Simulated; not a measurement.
# Pulling apart: C4, between Cu (111) faces with pyramids, part 2 of 5

When does the contact break, and what does it conduct before?

DFT PBE, plane waves, PAW; relaxation of a junction, electrodes held but for their tips (the session's first sound run).

So far. Step 2 (Relaxing the junction, displacement 0 Å): The largest force component on a free atom ends at 0.028 eV/Å, under the limit of 0.05. The apex atoms end 7.61 Å apart, and their nearest bridge atoms lie at 1.87 Å (Cu–C) and 1.87 Å (Cu–C).

## (3) The open system, displacement 0 Å

This step: DFT PBE, plane waves, PAW; transmission of a junction between electrodes.

The cell is now read as a scatterer between two semi-infinite leads, named by two sites one period apart. The scattering states in its self-consistent potential are matched to the leads' states at each energy. A mesh across the current samples the surface zone of the faces.

input.yaml reads:

```yaml
crystal:
  lattice:
    - [7.7003928471, 0.0, 0.0]
    - [3.8501964236, 6.6687358247, 0.0]
    - [0.0, 0.0, 26.3506238876]
  atoms:
    - { symbol: Cu, position: [0.722222222, 0.722222222, 1.0e-10] }
    - { symbol: Cu, position: [0.722222222, 0.055555556, 1.0e-10] }
    - { symbol: Cu, position: [0.722222222, 0.388888889, 1.0e-10] }
    - { symbol: Cu, position: [0.055555556, 0.722222222, 1.0e-10] }
    - { symbol: Cu, position: [0.0555555557, 0.0555555557, 1.0e-10] }
    - { symbol: Cu, position: [0.0555555557, 0.3888888887, 1.0e-10] }
    - { symbol: Cu, position: [0.388888889, 0.722222222, 1.0e-10] }
    - { symbol: Cu, position: [0.3888888887, 0.0555555557, 1.0e-10] }
    - { symbol: Cu, position: [0.388888889, 0.388888889, 1.0e-10] }
    - { symbol: Cu, position: [0.8333333333, 0.8333333333, 0.0795344161] }
    - { symbol: Cu, position: [0.833333333, 0.166666667, 0.0795344161] }
    - { symbol: Cu, position: [0.833333333, 0.5, 0.0795344161] }
    - { symbol: Cu, position: [0.166666667, 0.833333333, 0.0795344161] }
    - { symbol: Cu, position: [0.1666666667, 0.1666666667, 0.0795344161] }
    - { symbol: Cu, position: [0.166666667, 0.5, 0.0795344161] }
    - { symbol: Cu, position: [0.5, 0.833333333, 0.0795344161] }
    - { symbol: Cu, position: [0.5, 0.166666667, 0.0795344161] }
    - { symbol: Cu, position: [0.5, 0.5, 0.0795344161] }
    - { symbol: Cu, position: [0.9444444443, 0.9444444443, 0.1590688316] }
    - { symbol: Cu, position: [0.944444444, 0.277777778, 0.1590688316] }
    - { symbol: Cu, position: [0.9444444443, 0.6111111113, 0.1590688316] }
    - { symbol: Cu, position: [0.277777778, 0.944444444, 0.1590688316] }
    - { symbol: Cu, position: [0.277777778, 0.277777778, 0.1590688316] }
    - { symbol: Cu, position: [0.277777778, 0.611111111, 0.1590688316] }
    - { symbol: Cu, position: [0.6111111113, 0.9444444443, 0.1590688316] }
    - { symbol: Cu, position: [0.611111111, 0.277777778, 0.1590688316] }
    - { symbol: Cu, position: [0.611111111, 0.611111111, 0.1590688316] }
    - { symbol: Cu, position: [0.3936440439, 0.3936440439, 0.2357002399] }
    - { symbol: Cu, position: [0.7127119123, 0.3936440439, 0.2357002399] }
    - { symbol: Cu, position: [0.3936440439, 0.7127119123, 0.2357002399] }
    - { symbol: Cu, position: [0.5, 0.5, 0.315925743] }
    - { symbol: C, position: [0.5, 0.5, 0.386786034] }
    - { symbol: C, position: [0.5, 0.5, 0.4344943831] }
    - { symbol: C, position: [0.5, 0.5, 0.4859712011] }
    - { symbol: C, position: [0.5, 0.5, 0.5336795503] }
    - { symbol: Cu, position: [0.5, 0.5, 0.6045398413] }
    - { symbol: Cu, position: [0.6063559561, 0.6063559561, 0.6847653444] }
    - { symbol: Cu, position: [0.2872880877, 0.6063559561, 0.6847653444] }
    - { symbol: Cu, position: [0.6063559561, 0.2872880877, 0.6847653444] }
    - { symbol: Cu, position: [0.388888889, 0.388888889, 0.7613967526] }
    - { symbol: Cu, position: [0.388888889, 0.722222222, 0.7613967526] }
    - { symbol: Cu, position: [0.3888888887, 0.0555555557, 0.7613967526] }
    - { symbol: Cu, position: [0.722222222, 0.388888889, 0.7613967526] }
    - { symbol: Cu, position: [0.722222222, 0.722222222, 0.7613967526] }
    - { symbol: Cu, position: [0.722222222, 0.055555556, 0.7613967526] }
    - { symbol: Cu, position: [0.0555555557, 0.3888888887, 0.7613967526] }
    - { symbol: Cu, position: [0.055555556, 0.722222222, 0.7613967526] }
    - { symbol: Cu, position: [0.0555555557, 0.0555555557, 0.7613967526] }
    - { symbol: Cu, position: [0.5, 0.5, 0.8409311681] }
    - { symbol: Cu, position: [0.5, 0.833333333, 0.8409311681] }
    - { symbol: Cu, position: [0.5, 0.166666667, 0.8409311681] }
    - { symbol: Cu, position: [0.833333333, 0.5, 0.8409311681] }
    - { symbol: Cu, position: [0.8333333333, 0.8333333333, 0.8409311681] }
    - { symbol: Cu, position: [0.833333333, 0.166666667, 0.8409311681] }
    - { symbol: Cu, position: [0.166666667, 0.5, 0.8409311681] }
    - { symbol: Cu, position: [0.166666667, 0.833333333, 0.8409311681] }
    - { symbol: Cu, position: [0.1666666667, 0.1666666667, 0.8409311681] }
    - { symbol: Cu, position: [0.611111111, 0.611111111, 0.9204655841] }
    - { symbol: Cu, position: [0.6111111113, 0.9444444443, 0.9204655841] }
    - { symbol: Cu, position: [0.611111111, 0.277777778, 0.9204655841] }
    - { symbol: Cu, position: [0.9444444443, 0.6111111113, 0.9204655841] }
    - { symbol: Cu, position: [0.9444444443, 0.9444444443, 0.9204655841] }
    - { symbol: Cu, position: [0.944444444, 0.277777778, 0.9204655841] }
    - { symbol: Cu, position: [0.277777778, 0.611111111, 0.9204655841] }
    - { symbol: Cu, position: [0.277777778, 0.944444444, 0.9204655841] }
    - { symbol: Cu, position: [0.277777778, 0.277777778, 0.9204655841] }
kpoints:
  mp_grid: { grid: [4, 4, 1] }
scf:
  occupations: { method: fermi_dirac, width: 0.1 }
hamiltonian:
  xc: pbe
output:
  transmission:
    leads: [[57, 0]]
    e_range: [-0.42, 0.42]
    de: 0.035
    kmesh: [4, 4]
  write_potential: true
  write_density: true
  volumetric_format: npy
```

Command:

```sh
$ dft run input.yaml --threads 16 --pin off --max-ram 61440MiB --backend cuda --events-out ev --progress --plain --runs-dir out --max-vram 78GiB
```

Numbers of over 12 decimals in the logs are rounded to 6 here.

The program printed:

```text
[...]
Crystal: 66 atoms, lattice volume = 1353.154 Å³
Basis set: ecut = 420 eV, 26387 PW (Γ)
Bands: 717, of which v1, the nominal top of the filled ones, is band 597 counted from 1 (596 counted from 0)
Symmetry: 12 space group operations
[...]
k-points: 4 of 16
[...]
SCF iter   1: F=—  HF=-411746.921742 eV  |F-HF|=—  |Δ(HF+E_count)|=         —  Δρ=5.10e-3  dr2=2.01e0  ethr=1.77e-3  ⟨swp⟩=6.0  Hψ=10962  notcnv=0  defer=264
[...]
SCF iter   6: F=—  HF=-411746.665628 eV  |F-HF|=—  |Δ(HF+E_count)|=   4.22e-2  Δρ=1.48e-3  dr2=3.99e-1  ethr=7.26e-5  ⟨swp⟩=1.0  Hψ=2903  notcnv=0  defer=343
[...]
SCF iter  13: F=—  HF=-411746.643792 eV  |F-HF|=—  |Δ(HF+E_count)|=   4.33e-6  Δρ=8.22e-6  dr2=6.30e-6  ethr=9.11e-9  ⟨swp⟩=1.2  Hψ=2520  notcnv=0  defer=343
[...]
SCF iter  15: F=-411746.643792 eV  HF=-411746.643792 eV  |F-HF|=3.09e-8  |Δ(HF+E_count)|=   1.18e-8  Δρ=1.32e-6  dr2=3.37e-8  ethr=8.38e-12  ⟨swp⟩=12.0  Hψ=13510  notcnv=0
SCF 1 converged in 15 iterations: F = -411746.643792 eV  dr2 = 3.37e-8
[...]
transmission: 33 of 132 steps passed
transmission: 60 of 132 steps passed
[...]
transmission: 132 of 132 steps passed
[...]
SCF converged after 15 iterations
[...]
--- Transmission ---
  basis      : 451 plane waves across, 33 finite elements along
  points     : 4, standing for a mesh of 4 x 4
  on the GPU : 4 of these points
  filling    : by the input's occupations and mesh, since the crystals that have channels conduct as metals do. If one of these is a semiconductor, that mesh has misplaced its level
  energies   : 25 from -0.420000 to 0.420000 eV about the Fermi level, 0.035000 eV apart; the leads are filled to 0.000000 eV, and channels, transmission and decay are at 0.000000 eV
  crystal 0  : Cu9, at the sites [57, 0], period 2.0958 Å, over 12.57 Å; its Hamiltonian steps by up to 31.4 meV: too much for a lead, lay more layers or, if its atoms are ordered, name the step of that order
    offset         : up to 0.0000 Å between an atom of the period and one for which it stands
    filled         : 17.2 meV over the level at which it is neutral
    channels       : 7.312500e0 a spin
    conductance    : 1.1023e15 S/m² at 300 K; may be off by some 0.1 % by where its bands' edges are placed, 19.2 % from the k-mesh, 0.1 % from the distance to neutral
  junction   : crystal 0 to crystal 0, -0.35 to 23.90 Å
    transmission   : 7.723357e-2 a spin
    conductance    : 1.2868e13 S/m² at 300 K (1.1293e13 on every other point, 1.2818e13 on every other energy)
    error estimate : 0.4 % from the energy spacing and 18.8 % from band edges of the leads and from resonances (wavevectors taken as independent; lower de), 23.0 % from the k-mesh, 50.1 % from the steps of its leads' Hamiltonians or their offsets (lay more layers), 14.6 % from the distance to neutral
    resistance     : 7.6807e-2 Ω µm² beyond half of each lead's own
```

It took 39 s on 1 × NVIDIA GB200 with 16 threads of Arm Neoverse V2, shared host; peak memory 4.9 GiB.

Numbers from this step:

- energy at zero smearing: -411746.2121 eV
- transmission at the energy nearest the Fermi level, one spin: 0.07723
- step of the lead's Hamiltonian: 31.4 meV
- conductance of the junction: 0.08529 G₀
- conductance of the bulk lead, a 3×3 cell, mean over the mesh: 7.306 G₀
- channels of the bulk lead, one spin, mean over the mesh: 7.312

Transmission, one spin against energy, zero at the Fermi level:

```csv
energy (eV),"transmission, one spin"
-0.420,0.231
-0.385,0.442
-0.350,0.961
-0.315,1.90
-0.245,0.729
-0.210,0.428
-0.175,0.279
-0.140,0.203
-0.105,0.172
-0.070,0.140
-0.035,0.108
0.000,0.0772
0.035,0.0567
0.070,0.0477
0.105,0.0423
0.140,0.0390
0.175,0.0360
0.210,0.0335
0.245,0.0313
0.315,0.028
0.350,0.0276
0.385,0.0261
0.420,0.0253
```

Table of open channels of the lead, one spin by energy, zero at the Fermi level:

energy (eV), open channels of the lead, one spin and a bar from the least value:
```
   -0.420       6.56 
   -0.385       6.56 
   -0.350       6.56 
   -0.315       7.31 ####################
   -0.245       7.69 ##############################
   -0.210       7.69 ##############################
   -0.175       7.69 ##############################
   -0.140       7.69 ##############################
   -0.105       7.31 ####################
   -0.070       7.31 ####################
   -0.035       7.31 ####################
    0.000       7.31 ####################
    0.035       7.31 ####################
    0.070       7.31 ####################
    0.105       6.94 ##########
    0.140       7.31 ####################
    0.175       7.31 ####################
    0.210       7.31 ####################
    0.245       7.31 ####################
    0.315       7.31 ####################
    0.350       7.31 ####################
    0.385       7.31 ####################
    0.420       7.31 ####################
```

The planar mean of the electrostatic potential energy, less the Fermi level oscillates, so the rows of the table below give means over windows of 2.2 Å about each position, cut where the curve ends. Its maxima inside the range that stand out by 2 % of the span (Å: eV): 1.0: 0.123, 3.1: -0.0185, 5.4: 1.43, 7.5: 3.75, 9.5: 5.25, 10.8: 5.36, 12.2: 5.36, 13.5: 5.35, 14.8: 5.26, 16.8: 3.74, 18.9: 1.50, 21.1: 0.103, 23.1: -0.0247, 25.3: 0.123. Its minima: 2.0: -17.2, 4.2: -17.0, 6.1: -2.64, 8.2: 2.60, 10.1: 4.21, 11.4: 4.29, 12.7: 4.29, 14.1: 4.19, 16.1: 2.62, 18.0: -2.66, 20.1: -17.1, 22.1: -17.1, 24.2: -16.9.

The planar mean of the electrostatic potential energy, less the Fermi level by z; means over each step:

```csv
z (Å),"planar mean of the electrostatic potential energy, less the Fermi level (eV)"
1.10,-8.99
3.30,-8.87
5.50,-3.03
7.70,2.65
9.90,4.76
12.10,4.74
14.30,4.79
16.50,2.78
18.70,-2.60
20.90,-8.87
23.10,-8.95
25.30,-8.22
```

By hand: the program gives 1.2868 × 10^13 S/m² over the cell's cross-section of 51.35 Å² = 5.135 × 10^-19 m², so one cell conducts 6.608 × 10^-6 S. Divided by G0 = 2e²/h = 7.748 × 10^-5 S this is 0.0853 G0, a resistance of 151 kΩ.

The conductance is 0.0853 G₀. The lead's Hamiltonian steps by 31.4 meV, which the program calls too much for a lead. The largest term of the program's error estimate is 50 %, from the steps of its leads' Hamiltonians or their offsets.

## (4) Relaxing the junction, displacement 0.4 Å

This step: DFT PBE, plane waves, PAW; relaxation of a junction, electrodes held but for their tips.

The electrodes are moved to a displacement of 0.4 Å, starting from the last relaxed geometry, with the added length put in thirds behind each tip atom and into one gap between the tips; the free atoms then relax.

The cell differs from the one that the last finished run ended in (c 26.351 → 26.751 Å).

input.yaml reads:

```yaml
crystal:
  lattice:
    - [7.7003928471, 0.0, 0.0]
    - [3.8501964236, 6.6687358247, 0.0]
    - [0.0, 0.0, 26.7506238876]
  atoms:
    - { symbol: Cu, position: [0.722222222, 0.722222222, 0.0] }
    - { symbol: Cu, position: [0.722222222, 0.055555556, 0.0] }
    - { symbol: Cu, position: [0.722222222, 0.388888889, 0.0] }
    - { symbol: Cu, position: [0.055555556, 0.722222222, 0.0] }
    - { symbol: Cu, position: [0.055555556, 0.055555556, 0.0] }
    - { symbol: Cu, position: [0.055555556, 0.388888889, 0.0] }
    - { symbol: Cu, position: [0.388888889, 0.722222222, 0.0] }
    - { symbol: Cu, position: [0.388888889, 0.055555556, 0.0] }
    - { symbol: Cu, position: [0.388888889, 0.388888889, 0.0] }
    - { symbol: Cu, position: [0.833333333, 0.833333333, 0.078345144] }
    - { symbol: Cu, position: [0.833333333, 0.166666667, 0.078345144] }
    - { symbol: Cu, position: [0.833333333, 0.5, 0.078345144] }
    - { symbol: Cu, position: [0.166666667, 0.833333333, 0.078345144] }
    - { symbol: Cu, position: [0.166666667, 0.166666667, 0.078345144] }
    - { symbol: Cu, position: [0.166666667, 0.5, 0.078345144] }
    - { symbol: Cu, position: [0.5, 0.833333333, 0.078345144] }
    - { symbol: Cu, position: [0.5, 0.166666667, 0.078345144] }
    - { symbol: Cu, position: [0.5, 0.5, 0.078345144] }
    - { symbol: Cu, position: [0.944444444, 0.944444444, 0.156690288] }
    - { symbol: Cu, position: [0.944444444, 0.277777778, 0.156690288] }
    - { symbol: Cu, position: [0.944444444, 0.611111111, 0.156690288] }
    - { symbol: Cu, position: [0.277777778, 0.944444444, 0.156690288] }
    - { symbol: Cu, position: [0.277777778, 0.277777778, 0.156690288] }
    - { symbol: Cu, position: [0.277777778, 0.611111111, 0.156690288] }
    - { symbol: Cu, position: [0.611111111, 0.944444444, 0.156690288] }
    - { symbol: Cu, position: [0.611111111, 0.277777778, 0.156690288] }
    - { symbol: Cu, position: [0.611111111, 0.611111111, 0.156690288] }
    - { symbol: Cu, position: [0.393644044, 0.393644044, 0.232175833] }
    - { symbol: Cu, position: [0.712711912, 0.393644044, 0.232175833] }
    - { symbol: Cu, position: [0.393644044, 0.712711912, 0.232175833] }
    - { symbol: Cu, position: [0.5, 0.5, 0.316186037] }
    - { symbol: C, position: [0.5, 0.5, 0.38598676] }
    - { symbol: C, position: [0.5, 0.5, 0.43298173] }
    - { symbol: C, position: [0.5, 0.5, 0.488673126] }
    - { symbol: C, position: [0.5, 0.5, 0.535668096] }
    - { symbol: Cu, position: [0.5, 0.5, 0.605468819] }
    - { symbol: Cu, position: [0.606355956, 0.606355956, 0.689479024] }
    - { symbol: Cu, position: [0.287288088, 0.606355956, 0.689479024] }
    - { symbol: Cu, position: [0.606355956, 0.287288088, 0.689479024] }
    - { symbol: Cu, position: [0.388888889, 0.388888889, 0.764964568] }
    - { symbol: Cu, position: [0.388888889, 0.722222222, 0.764964568] }
    - { symbol: Cu, position: [0.388888889, 0.055555556, 0.764964568] }
    - { symbol: Cu, position: [0.722222222, 0.388888889, 0.764964568] }
    - { symbol: Cu, position: [0.722222222, 0.722222222, 0.764964568] }
    - { symbol: Cu, position: [0.722222222, 0.055555556, 0.764964568] }
    - { symbol: Cu, position: [0.055555556, 0.388888889, 0.764964568] }
    - { symbol: Cu, position: [0.055555556, 0.722222222, 0.764964568] }
    - { symbol: Cu, position: [0.055555556, 0.055555556, 0.764964568] }
    - { symbol: Cu, position: [0.5, 0.5, 0.843309712] }
    - { symbol: Cu, position: [0.5, 0.833333333, 0.843309712] }
    - { symbol: Cu, position: [0.5, 0.166666667, 0.843309712] }
    - { symbol: Cu, position: [0.833333333, 0.5, 0.843309712] }
    - { symbol: Cu, position: [0.833333333, 0.833333333, 0.843309712] }
    - { symbol: Cu, position: [0.833333333, 0.166666667, 0.843309712] }
    - { symbol: Cu, position: [0.166666667, 0.5, 0.843309712] }
    - { symbol: Cu, position: [0.166666667, 0.833333333, 0.843309712] }
    - { symbol: Cu, position: [0.166666667, 0.166666667, 0.843309712] }
    - { symbol: Cu, position: [0.611111111, 0.611111111, 0.921654856] }
    - { symbol: Cu, position: [0.611111111, 0.944444444, 0.921654856] }
    - { symbol: Cu, position: [0.611111111, 0.277777778, 0.921654856] }
    - { symbol: Cu, position: [0.944444444, 0.611111111, 0.921654856] }
    - { symbol: Cu, position: [0.944444444, 0.944444444, 0.921654856] }
    - { symbol: Cu, position: [0.944444444, 0.277777778, 0.921654856] }
    - { symbol: Cu, position: [0.277777778, 0.611111111, 0.921654856] }
    - { symbol: Cu, position: [0.277777778, 0.944444444, 0.921654856] }
    - { symbol: Cu, position: [0.277777778, 0.277777778, 0.921654856] }
kpoints:
  mp_grid: { grid: [2, 2, 1] }
scf:
  occupations: { method: fermi_dirac, width: 0.1 }
hamiltonian:
  xc: pbe
relax:
  constraints:
    - { sites: [0, 1, 2, 3, 4, 5, 6, 7, 8, 9, 10, 11, 12, 13, 14, 15, 16, 17, 18, 19, 20, 21, 22, 23, 24, 25, 26, 39, 40, 41, 42, 43, 44, 45, 46, 47, 48, 49, 50, 51, 52, 53, 54, 55, 56, 57, 58, 59, 60, 61, 62, 63, 64, 65] }
  f_tol: 0.05
  max_steps: 45
```

The program printed:

```text
[...]
Crystal: 66 atoms, lattice volume = 1373.695 Å³
Basis set: ecut = 420 eV, 26795 PW (Γ), exchange–correlation on 108×108×360 points (8 copies of the dense FFT grid, shifted against one another)
Bands: 717, of which v1, the nominal top of the filled ones, is band 597 counted from 1 (596 counted from 0)
Symmetry: 12 space group operations
[...]
k-points: 2 of 4
[...]
- { symbol: Cu, position: [0.833333, 0.833333, 0.078345] }
    - { symbol: Cu, position: [0.833333333, 0.166666667, 0.078345] }
[...]
- { symbol: C, position: [0.5, 0.5, 0.388141] }
    - { symbol: C, position: [0.5, 0.5, 0.435335] }
    - { symbol: C, position: [0.5, 0.5, 0.486320] }
    - { symbol: C, position: [0.5, 0.5, 0.533514] }
[...]
- { symbol: Cu, position: [0.944444444, 0.277778, 0.921655] }
    - { symbol: Cu, position: [0.277777778, 0.611111111, 0.921655] }
    - { symbol: Cu, position: [0.277778, 0.944444444, 0.921655] }
    - { symbol: Cu, position: [0.277778, 0.277777778, 0.921655] }
[key lines of the parts left out:]
SCF converged after 8 iterations
```

Elapsed: 6.5 s, on 1 × NVIDIA GB200 with 16 threads; peak memory 1.5 GiB.

The steps of the relaxation:

```csv
step,energy less that of the first step (eV),largest force component (eV/Å)
1,0.0000,3.5952
2,-0.2343,2.0147
3,-0.2817,1.0492
4,-0.2908,0.0526
5,-0.2908,0.0529
6,-0.2914,0.0072
```

Forces are held to the 12 operations that the run works with; a distortion that breaks them can't arise in this run.

The atoms that moved most (Å):

```csv
atom,dx,dy,dz,length
C33,0.000,0.000,0.063,0.063
C34,0.000,0.000,-0.063,0.063
C32,0.000,0.000,0.058,0.058
C35,0.000,0.000,-0.058,0.058
Cu39,0.000,0.010,-0.031,0.033
Cu37,-0.009,-0.005,-0.031,0.033
Cu38,0.009,-0.005,-0.031,0.033
Cu29,-0.009,0.005,0.031,0.033
```

By hand: the energy changes by +0.4064 eV over 0.40 Å, a mean force of 1.016 eV/Å × 1.602 = 1.63 nN, on the relaxations' thin mesh.

The largest force component on a free atom ends at 0.007 eV/Å, under the limit of 0.05. The apex atoms end 7.68 Å apart, and their nearest bridge atoms lie at 1.90 Å (Cu–C) and 1.90 Å (Cu–C).

[end of part 2 of 5]

[Logs are printed without paths, hosts, clocks, repeated set-up lines and the standing remarks that a program may print on its own settings, such as how far it seeks lower states.]

[Hosts, paths, dates, database ids (printed as entryN), source tags and the programs' standing remarks are cut or masked in the printed files.]
